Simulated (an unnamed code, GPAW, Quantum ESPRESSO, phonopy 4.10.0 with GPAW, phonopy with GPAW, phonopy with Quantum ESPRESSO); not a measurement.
# TlH3 (Pm-3m): modes at Γ in several programs, part 2 of 3

Aim: the zone-centre modes of TlH3 (Pm-3m) from the forces on displaced atoms, in more than one program.

unnamed code; DFT LDA, scalar-relativistic, plane waves, PAW (first level; the others are named where they enter).

So far. Step 2 (A first look): No gap opens on this mesh, so smearing is kept; the start stands at -8.2 GPa. Step 5 (Tight relaxation): The pressure is down to 2.6e-4 GPa, small enough for phonons.

The structure was built from a prototype and need not be the compound's stable phase.

### 6. Reference phonons by linear response

Linear response needs no supercell and no finite shift, so it serves as the reference.

File input.yaml:

```yaml
crystal:
  lattice:
    - [3.8609965203, 0.0, 0.0]
    - [0.0, 3.8609965203, 0.0]
    - [0.0, 0.0, 3.8609965203]
  atoms:
    - { symbol: Tl, position: [0.0, 0.0, 0.0] }
    - { symbol: H, position: [0.5, 0.0, 0.0] }
    - { symbol: H, position: [0.0, 0.5, 0.0] }
    - { symbol: H, position: [0.0, 0.0, 0.5] }
kpoints:
  mp_grid: { grid: [12, 12, 12] }
hamiltonian:
  xc: lda
scf:
  occupations: { method: fermi_dirac, width: 0.1 }
output:
  eigenvalues: true
phonons:
  method: dfpt
```

Run with:

```console
$ dft run input.yaml --threads 2 --pin off --max-ram 5120MiB --backend cpu --events-out ev --progress --plain --runs-dir out
```

Numbers of over 12 decimals in the logs are rounded to 6 here.

Log:

```text
zone centre: on kpoints.mp_grid the ground state, and the responses unless they are solved on pairs of k-points, stand on 343 of the mesh's 1728 k-points, reduced under 8 symmetry operations, with k and −k counted as one. Each operation leaves every solved displacement unchanged or reverses it
[...]
Crystal: 4 atoms, lattice volume = 57.557 Å³
Basis set: ecut = 420 eV, 1141 PW (Γ), exchange–correlation on 54×54×54 points (8 copies of the dense FFT grid, shifted against one another)
Bands: 12, of which v1, the nominal top of the filled ones, is band 8 counted from 1 (7 counted from 0)
Symmetry: 48 space group operations
k-points: 343 of 1728 (irreducible under 8 space group operations)
[...]
SCF iter   1: F=—  HF=-11191.405573 eV  |F-HF|=—  |Δ(HF+E_count)|=         —  Δρ=1.10e-2  dr2=4.43e-2  ethr=1.77e-3  ⟨swp⟩=5.9  Hψ=24606  notcnv=0
[...]
SCF iter   7: F=-11191.391497 eV  HF=-11191.391497 eV  |F-HF|=1.82e-12  |Δ(HF+E_count)|=  3.46e-10  Δρ=6.07e-8  dr2=1.16e-12  ethr=1.00e-12  ⟨swp⟩=5.3  Hψ=22731  notcnv=0
SCF 1 converged in 7 iterations: F = -11191.391497 eV  dr2 = 1.16e-12
[...]
DFPT response loops at Γ: preconditioner auto → none (partly filled bands, converged f_vac=0.154); β = 0.50; Broyden in place of MSR1
SCF converged after 7 iterations
Free energy (F): -11191.391497 eV
[...]
Internal energy: -11191.378771 eV  (E = F + TS)
E sigma→0 (E₀):  -11191.385134 eV
Entropy (-TS):   -0.012726 eV (-3.181 meV/atom)
Fermi energy:    3.446498 eV
[...]
--- Band table (eV; the first three rows and the last of 343) ---
  k-point 0: bands = [... 4 lower, -7.7893, -6.5031, 4.3848, 4.3848, 6.9764, 6.9764, 6.9764, 9.3554]
  k-point 1: bands = [... 4 lower, -7.7890, -6.4441, 3.7141, 4.4000, 7.0389, 7.0389, 7.2346, 9.8751]
  k-point 2: bands = [... 4 lower, -7.7880, -6.2627, 2.4129, 4.4427, 7.2177, 7.2177, 7.5590, 11.1578]
  k-point 342: bands = [... 4 lower, -7.9206, -1.0491, -0.6772, -0.6772, -0.6772, 8.9534, 8.9534, 8.9534]
--- Phonons (Γ-DFPT): 3 representative perturbations + reference, on 343 of 1728 k-points (Σ response iterations 10) ---
  k mesh reduced under 8 symmetry operations, with k and −k counted as one. Each operation leaves every solved displacement unchanged or reverses it
  ASR residual: 1.780e-5 → 0.000e0 eV/Å²; symmetrization residual: 8.624e-7 eV/Å²
  ASR residual per site (eV/Å²): 1.78e-5 1.26e-5 1.26e-5 1.26e-5
  Γ frequencies (cm⁻¹): 0.00 0.00 0.00 434.00 434.00 434.00 448.66 448.66 448.66 1486.18 1486.18 1486.18
  non-analytic LO–TO correction: not included (Born effective charges unavailable; polar crystals: no LO–TO splitting at Γ)
```

Elapsed: 29 s, on 2 threads of Arm Neoverse V2, shared host; peak memory 0.91 GiB; 57 s of CPU time.

Worked out from the results:

| Item | Value |
| --- | --- |
| sum-rule residual before enforcement | 1.78e-5 eV/Å² |
| highest optical zone-centre mode (no LO-TO term) | 1486 cm⁻¹ |
| lowest optical zone-centre mode | 434 cm⁻¹ |

No LO-TO term; unit eigenvectors of the mass-weighted matrix. Modes at Γ, with each element's share of the kinetic energy:

```
mode  frequency (cm⁻¹)  symmetry  Tl %  H %
   1               0.0       T1u    99    1
   2               0.0       T1u    99    1
   3               0.0       T1u    99    1
   4             434.0       T1u     1   99
   5             434.0       T1u     1   99
   6             434.0       T1u     1   99
   7             448.7       T2u     0  100
   8             448.7       T2u     0  100
   9             448.7       T2u     0  100
  10            1486.2       T1u     0  100
  11            1486.2       T1u     0  100
  12            1486.2       T1u     0  100
```

Displacements in mode 5 (434.0 cm⁻¹), the largest set to 1:
```
Tl1  0.00 -0.01 -0.01
H2   0.00  0.53  1.00
H3   0.00  0.15  1.00
H4   0.00  0.53  0.29
```

Displacements in mode 7 (448.7 cm⁻¹), the largest set to 1:
```
Tl1  0.00  0.00  0.00
H2   0.00  0.00  1.00
H3   0.12  0.00 -1.00
H4  -0.12  0.00  0.00
```

The lowest optical mode at Γ lies at 434 cm⁻¹.

### 7. Relaxing the cell, GPAW LDA

A level has its own equilibrium cell, which is sought here; levels that aren't relaxed below take the first one's cell. Plane waves don't move with the atoms and converge with the cutoff; the PAW setups add fixed atomic parts.

This step: DFT LDA, scalar-relativistic, plane waves, GPAW PAW setups (GPAW 26.7.0).

File relax.py:

```python
import os
import numpy as np
from ase.io import read, write
from gpaw import GPAW, PW, FermiDirac
from ase.constraints import FixSymmetry
from ase.optimize import BFGS
from ase.filters import FrechetCellFilter

def calculator(label):
    return GPAW(mode=PW(850), xc='LDA', kpts={'size': (12, 12, 12), 'gamma': True}, occupations=FermiDirac(0.1),
                convergence={'forces': 1e-4, 'density': 1e-7}, maxiter=200, txt=label + '.txt')

atoms = read('POSCAR')
atoms.set_constraint(FixSymmetry(atoms, symprec=1e-3))
atoms.calc = calculator('relax')
opt = BFGS(FrechetCellFilter(atoms), trajectory='relax.traj')
if not opt.run(fmax=0.002, steps=80):
    raise RuntimeError('relaxation not converged')
print('cell', atoms.cell.cellpar().round(4), 'volume per atom', round(atoms.get_volume() / len(atoms), 4))
```

File POSCAR:

```
Tl H 
 1.0000000000000000
     3.8609965203000001    0.0000000000000000    0.0000000000000000
     0.0000000000000000    3.8609965203000001    0.0000000000000000
     0.0000000000000000    0.0000000000000000    3.8609965203000001
 Tl  H  
   1   3
Direct
  0.0000000000000000  0.0000000000000000  0.0000000000000000
  0.5000000000000000  0.0000000000000000  0.0000000000000000
  0.0000000000000000  0.5000000000000000  0.0000000000000000
  0.0000000000000000  0.0000000000000000  0.5000000000000000
```

Run with:

```console
$ mpirun -n 2 gpaw python relax.py
```

Log:

```text
[clock times left out]
Step          Energy          fmax
BFGS:    0      -11.732927        0.027418
BFGS:    1      -11.732956        0.026170
BFGS:    2      -11.733247        0.000190
cell [ 3.8527  3.8527  3.8527 90.     90.     90.    ] volume per atom 14.2967
cell [ 3.8527  3.8527  3.8527 90.     90.     90.    ] volume per atom 14.2967
```

The steps of the relaxation:

```
step  energy less that of the first step (eV)  volume (Å³)
   1                                   0.0000        57.56
   2                                   0.0000        57.54
   3                                  -0.0003        57.19
```

```
conventional cell, symmetrised  before  after  change
                         a (Å)   3.861  3.853  -0.2 %
                         b (Å)   3.861  3.853  -0.2 %
                         c (Å)   3.861  3.853  -0.2 %
              volume (Å³/atom)   14.39  14.30  -0.6 %
```

The relaxed structure:

```xyz
4
Lattice="3.8527 0.0000 0.0000 0.0000 3.8527 0.0000 0.0000 0.0000 3.8527" Properties=species:S:1:pos:R:3 pbc="T T T"
Tl    0.0000    0.0000    0.0000
H     1.9263    0.0000    0.0000
H     0.0000    1.9263    0.0000
H     0.0000    0.0000    1.9263
```

Worked out from the results:

- volume per atom: 14.30 Å³

Its volume is 0.6 % below that of the first level. The cutoff is raised for this step, since the stress converges more slowly than the forces and a low one would shrink the cell.

### 8. Displaced cells, GPAW LDA (own cell)

At the zone centre all cells move alike, so single atoms of the unit cell are moved, by 0.02 Å along the few directions that symmetry leaves unlike.

File forces.py:

```python
import os
import numpy as np
from ase.io import read, write
from gpaw import GPAW, PW, FermiDirac
from glob import glob
from ase.parallel import parprint, world

def calculator(label):
    return GPAW(mode=PW(400), xc='LDA', kpts={'size': (12, 12, 12), 'gamma': True}, occupations=FermiDirac(0.1),
                convergence={'forces': 1e-4, 'density': 1e-7}, maxiter=200, txt=label + '.txt')

forces = []
for name in sorted(glob('POSCAR-*')):
    atoms = read(name, format='vasp')
    atoms.calc = calculator(name.replace('POSCAR', 'disp'))
    forces.append(atoms.get_forces())
    parprint(name, 'energy', round(atoms.get_potential_energy(), 6), 'eV  largest force', round(float(abs(forces[-1]).max()), 5), 'eV/A', flush=True)
if world.rank == 0:
    np.save('forces.npy', np.array(forces))
```

File POSCAR:

```
Tl H 
 1.0000000000000000
     3.8526991999999987    0.0000000000000000    0.0000000000000000
     0.0000000000000000    3.8526991999999987    0.0000000000000000
     0.0000000000000000    0.0000000000000000    3.8526991999999987
 Tl  H  
   1   3
Direct
  0.0000000000000000  0.0000000000000000  0.0000000000000000
  0.5000000000000000  0.0000000000000000  0.0000000000000000
  0.0000000000000000  0.5000000000000000  0.0000000000000000
  0.0000000000000000  0.0000000000000000  0.5000000000000000
```

File displace.py:

```python
import phonopy
from phonopy.interface.calculator import read_crystal_structure, write_supercells_with_displacements

cell, info = read_crystal_structure('POSCAR', interface_mode='vasp')
ph = phonopy.Phonopy(cell, supercell_matrix=[1, 1, 1], primitive_matrix='P')
ph.generate_displacements(distance=0.02)
write_supercells_with_displacements('vasp', ph.supercell, ph.supercells_with_displacements)
ph.save('phonopy_disp.yaml')
print(len(ph.supercells_with_displacements), 'displaced supercells of', len(ph.supercell), 'atoms')
```

Run with:

```console
$ python displace.py
$ mpirun -n 2 gpaw python forces.py
```

Log:

```text
POSCAR-001 energy -11.524457 eV  largest force 0.11382 eV/A
POSCAR-002 energy -11.524722 eV  largest force 0.11043 eV/A
```

Numbers from this step:

```
net force left over, by displaced cell : 2.60e-4, 5.00e-5 eV/Å
```

The largest force component is 0.11 eV/Å. The forces are taken at 400 eV, well under the cutoff of the relaxation, so they carry a larger basis error.

### 9. Force constants by phonopy, GPAW LDA (own cell)

Forces over shifts give the constants, symmetry fills in the rest, and the drift of the forces is removed so that the acoustic modes vanish at Γ.

File phonons.py:

```python
import numpy as np
import phonopy

ph = phonopy.load('phonopy_disp.yaml', produce_fc=False, is_nac=False)
f = np.load('forces.npy')
ph.forces = f - f.mean(axis=1, keepdims=True)
ph.produce_force_constants()
ph.symmetrize_force_constants()
ph.run_qpoints([[0, 0, 0]])
print('THz', np.round(ph.qpoints.frequencies[0], 3))
ph.set_irreps([0, 0, 0], degeneracy_tolerance=0.05)
ph.show_irreps()
```

Run with:

```console
$ python phonons.py
```

Log:

```text
THz [-0.    -0.     0.    13.11  13.11  13.11  13.362 13.362 13.362 44.445
 44.445 44.445]

-------------------------------
  Irreducible representations
-------------------------------
q-point: [0. 0. 0.]
Point group: m-3m
Point group at q-point: m-3m

Original rotation matrices:

     1         2         3         4         5         6
 --------  --------  --------  --------  --------  --------
  1  0  0  -1  0  0   0 -1  0   0  1  0  -1  0  0   1  0  0
  0  1  0   0 -1  0   1  0  0  -1  0  0   0 -1  0   0  1  0
  0  0  1   0  0 -1   0  0  1   0  0 -1   0  0  1   0  0 -1

     7         8         9        10        11        12
 --------  --------  --------  --------  --------  --------
  0  1  0   0 -1  0   1  0  0  -1  0  0   0 -1  0   0  1  0
 -1  0  0   1  0  0   0 -1  0   0  1  0  -1  0  0   1  0  0
  0  0  1   0  0 -1   0  0 -1   0  0  1   0  0 -1   0  0  1

    13        14        15        16        17        18
 --------  --------  --------  --------  --------  --------
 -1  0  0   1  0  0   0  1  0   0 -1  0   0  0  1   0  0 -1
  0  1  0   0 -1  0   1  0  0  -1  0  0   1  0  0  -1  0  0
  0  0 -1   0  0  1   0  0 -1   0  0  1   0  1  0   0 -1  0

    19        20        21        22        23        24
 --------  --------  --------  --------  --------  --------
  0  0  1   0  0 -1   0  0  1   0  0 -1   0  0  1   0  0 -1
  0 -1  0   0  1  0  -1  0  0   1  0  0   0  1  0   0 -1  0
  1  0  0  -1  0  0   0 -1  0   0  1  0  -1  0  0   1  0  0

    25        26        27        28        29        30
 --------  --------  --------  --------  --------  --------
  0  0 -1   0  0  1   0  0 -1   0  0  1   0  0 -1   0  0  1
  1  0  0  -1  0  0   0 -1  0   0  1  0  -1  0  0   1  0  0
  0 -1  0   0  1  0  -1  0  0   1  0  0   0  1  0   0 -1  0

    31        32        33        34        35        36
 --------  --------  --------  --------  --------  --------
  0  0 -1   0  0  1   0  1  0   0 -1  0   1  0  0  -1  0  0
[...]
37        38        39        40        41        42
 --------  --------  --------  --------  --------  --------
[...]
43        44        45        46        47        48
 --------  --------  --------  --------  --------  --------
[...]
Transformation matrix:

 1.000  0.000  0.000
 0.000  1.000  0.000
 0.000  0.000  1.000

Rotation matrices after transformation matrix:

     E         i        C4        S4       C4^2       sgh
 --------  --------  --------  --------  --------  --------
[...]
C4        S4       C4^2       sgh       C2        sgd
 --------  --------  --------  --------  --------  --------
[...]
C4^2       sgh       C2        sgd       C3        S6
 --------  --------  --------  --------  --------  --------
[...]
C2        sgd       C3        S6        C4        S4
 --------  --------  --------  --------  --------  --------
[...]
C3        S6        C2        sgd       C3        S6
 --------  --------  --------  --------  --------  --------
[...]
C4        S4        C3        S6        C4        S4
 --------  --------  --------  --------  --------  --------
[...]
0  1  0   0 -1  0   0  0  1   0  0 -1   0  0  1   0  0 -1
  1  0  0  -1  0  0   1  0  0  -1  0  0   0 -1  0   0  1  0

    C3        S6        C2        sgd       C3        S6
 --------  --------  --------  --------  --------  --------
  0 -1  0   0  1  0  -1  0  0   1  0  0   0 -1  0   0  1  0
  0  0  1   0  0 -1   0  0  1   0  0 -1   0  0 -1   0  0  1
 -1  0  0   1  0  0   0  1  0   0 -1  0   1  0  0  -1  0  0

    C2        sgd       C3        S6        C4        S4
 --------  --------  --------  --------  --------  --------
 -1  0  0   1  0  0   0  1  0   0 -1  0   1  0  0  -1  0  0
  0  0 -1   0  0  1   0  0 -1   0  0  1   0  0 -1   0  0  1
  0 -1  0   0  1  0  -1  0  0   1  0  0   0  1  0   0 -1  0

Character table:

  1 (  -0.000): T1u
    ( 3,   0.0) ( 3, 180.0) ( 1,   0.0) ( 1, 180.0) ( 1, 180.0) ( 1,   0.0)
    ( 1,   0.0) ( 1, 180.0) ( 1, 180.0) ( 1,   0.0) ( 1, 180.0) ( 1,   0.0)
    ( 1, 180.0) ( 1,   0.0) ( 1, 180.0) ( 1,   0.0) ( 0,   0.0) ( 0,   0.0)
    ( 1, 180.0) ( 1,   0.0) ( 0,   0.0) ( 0,   0.0) ( 1,   0.0) ( 1, 180.0)
    ( 0,   0.0) ( 0,   0.0) ( 1, 180.0) ( 1,   0.0) ( 0,   0.0) ( 0,   0.0)
    ( 1,   0.0) ( 1, 180.0) ( 0,   0.0) ( 0,   0.0) ( 1,   0.0) ( 1, 180.0)
    ( 0,   0.0) ( 0,   0.0) ( 1, 180.0) ( 1,   0.0) ( 0,   0.0) ( 0,   0.0)
    ( 1, 180.0) ( 1,   0.0) ( 0,   0.0) ( 0,   0.0) ( 1,   0.0) ( 1, 180.0)

  4 (  13.110): T1u
    ( 3,   0.0) ( 3, 180.0) ( 1,   0.0) ( 1, 180.0) ( 1, 180.0) ( 1,   0.0)
    ( 1,   0.0) ( 1, 180.0) ( 1, 180.0) ( 1,   0.0) ( 1, 180.0) ( 1,   0.0)
    ( 1, 180.0) ( 1,   0.0) ( 1, 180.0) ( 1,   0.0) ( 0,   0.0) ( 0,   0.0)
    ( 1, 180.0) ( 1,   0.0) ( 0,   0.0) ( 0,   0.0) ( 1,   0.0) ( 1, 180.0)
    ( 0,   0.0) ( 0,   0.0) ( 1, 180.0) ( 1,   0.0) ( 0,   0.0) ( 0,   0.0)
    ( 1,   0.0) ( 1, 180.0) ( 0,   0.0) ( 0,   0.0) ( 1,   0.0) ( 1, 180.0)
    ( 0,   0.0) ( 0,   0.0) ( 1, 180.0) ( 1,   0.0) ( 0,   0.0) ( 0,   0.0)
    ( 1, 180.0) ( 1,   0.0) ( 0,   0.0) ( 0,   0.0) ( 1,   0.0) ( 1, 180.0)

  7 (  13.362): T2u
[...]
10 (  44.445): T1u
    ( 3,   0.0) ( 3, 180.0) ( 1,   0.0) ( 1, 180.0) ( 1, 180.0) ( 1,   0.0)
    ( 1,   0.0) ( 1, 180.0) ( 1, 180.0) ( 1,   0.0) ( 1, 180.0) ( 1,   0.0)
    ( 1, 180.0) ( 1,   0.0) ( 1, 180.0) ( 1,   0.0) ( 0,   0.0) ( 0,   0.0)
    ( 1, 180.0) ( 1,   0.0) ( 0,   0.0) ( 0,   0.0) ( 1,   0.0) ( 1, 180.0)
    ( 0,   0.0) ( 0,   0.0) ( 1, 180.0) ( 1,   0.0) ( 0,   0.0) ( 0,   0.0)
    ( 1,   0.0) ( 1, 180.0) ( 0,   0.0) ( 0,   0.0) ( 1,   0.0) ( 1, 180.0)
    ( 0,   0.0) ( 0,   0.0) ( 1, 180.0) ( 1,   0.0) ( 0,   0.0) ( 0,   0.0)
    ( 1, 180.0) ( 1,   0.0) ( 0,   0.0) ( 0,   0.0) ( 1,   0.0) ( 1, 180.0)
```

Worked out from the results:

```yaml
highest_optical_zone_centre_mode_no_lo_to_term: 1483 cm⁻¹
lowest_optical_zone_centre_mode: 437.3 cm⁻¹
```

No LO-TO term; unit eigenvectors of the mass-weighted matrix. Modes at Γ, with each element's share of the kinetic energy:

```
mode  frequency (cm⁻¹)  symmetry  Tl %  H %
   1               0.0       T1u    99    1
   2               0.0       T1u    99    1
   3               0.0       T1u    99    1
   4             437.3       T1u     1   99
   5             437.3       T1u     1   99
   6             437.3       T1u     1   99
   7             445.7       T2u     0  100
   8             445.7       T2u     0  100
   9             445.7       T2u     0  100
  10            1482.5       T1u     0  100
  11            1482.5       T1u     0  100
  12            1482.5       T1u     0  100
```

The highest optical mode goes from 1486 cm⁻¹ in the first level to 1483 cm⁻¹, in a cell 0.6 % smaller.

### 10. The two compared: unnamed-code LDA and GPAW LDA 400 (own cell)

Both runs label their modes, so like is set beside like.

Worked out from the results:

* root-mean-square difference: 3.35 cm⁻¹
* largest difference: 3.7 cm⁻¹

Optical modes, paired by symmetry label. Frequencies side by side, by row:

```
q (reciprocal lattice)  mode  unnamed LDA (cm⁻¹)  GPAW LDA 400 (own cell) (cm⁻¹)
                 0 0 0     4                434                           437.3
                 0 0 0     5                434                           437.3
                 0 0 0     6                434                           437.3
                 0 0 0     7              448.7                           445.7
                 0 0 0     8              448.7                           445.7
                 0 0 0     9              448.7                           445.7
                 0 0 0    10               1486                            1482
                 0 0 0    11               1486                            1482
                 0 0 0    12               1486                            1482
```

The largest difference on the solved modes is 3.7 cm⁻¹, 0.25 % of the first level's highest frequency, on a mode that goes from 1486 to 1482 cm⁻¹.

### 11. Relaxing the cell, Quantum ESPRESSO LDA

A level has its own equilibrium cell, which is sought here; levels that aren't relaxed below take the first one's cell. Plane waves with PseudoDojo NC potentials: the basis doesn't move with the atoms and converges with the cutoff.

This step: DFT LDA, scalar-relativistic, plane waves, PseudoDojo norm-conserving pseudopotentials (Quantum ESPRESSO 7.5).

File relax.py:

```python
import os
import numpy as np
from ase.io import read, write
from ase.calculators.espresso import Espresso, EspressoProfile
from ase.constraints import FixSymmetry
from ase.optimize import BFGS
from ase.filters import FrechetCellFilter

def calculator(label):
    return Espresso(profile=EspressoProfile(command='mpirun -n 2 pw.x -nk 2', pseudo_dir=os.path.abspath('pseudo')), directory=label,
                    pseudopotentials={'Tl': 'Tl.upf', 'H': 'H.upf'}, kpts=(12, 12, 12),
                    input_data=dict(ecutwfc=77.0, ecutrho=308.0, occupations='smearing', smearing='fd', degauss=0.00735, conv_thr=1e-10,
                                    mixing_beta=0.7, electron_maxstep=200, tprnfor=True, tstress=True))

atoms = read('POSCAR')
atoms.set_constraint(FixSymmetry(atoms, symprec=1e-3))
atoms.calc = calculator('relax')
opt = BFGS(FrechetCellFilter(atoms), trajectory='relax.traj')
if not opt.run(fmax=0.002, steps=80):
    raise RuntimeError('relaxation not converged')
print('cell', atoms.cell.cellpar().round(4), 'volume per atom', round(atoms.get_volume() / len(atoms), 4))
```

File POSCAR:

```
Tl H 
 1.0000000000000000
     3.8609965203000001    0.0000000000000000    0.0000000000000000
     0.0000000000000000    3.8609965203000001    0.0000000000000000
     0.0000000000000000    0.0000000000000000    3.8609965203000001
 Tl  H  
   1   3
Direct
  0.0000000000000000  0.0000000000000000  0.0000000000000000
  0.5000000000000000  0.0000000000000000  0.0000000000000000
  0.0000000000000000  0.5000000000000000  0.0000000000000000
  0.0000000000000000  0.0000000000000000  0.5000000000000000
```

Run with:

```console
$ python relax.py
```

Log:

```text
[clock times left out]
Step          Energy          fmax
BFGS:    0    -1695.854009        0.004822
BFGS:    1    -1695.854010        0.004597
BFGS:    2    -1695.854016        0.000079
cell [ 3.8596  3.8596  3.8596 90.     90.     90.    ] volume per atom 14.3733
```

Little changed from the start: no atom moved by 0.005 Å and no cell edge by 0.1 %.

Worked out from the results:

| Quantity | Value |
| --- | --- |
| volume per atom | 14.37 Å³ |

Its volume is 0.1 % below that of the first level. The cutoff is raised for this step, since the stress converges more slowly than the forces and a low one would shrink the cell.

[end of part 2 of 3]

[Host names and launcher messages were left out of these logs when they were recorded.]

[Logs are printed without paths, hosts, clocks, repeated set-up lines and the standing remarks that a program may print on its own settings, such as how far it seeks lower states.]

[Hosts, paths, dates, database ids (printed as entryN), source tags and the programs' standing remarks are cut or masked in the printed files.]
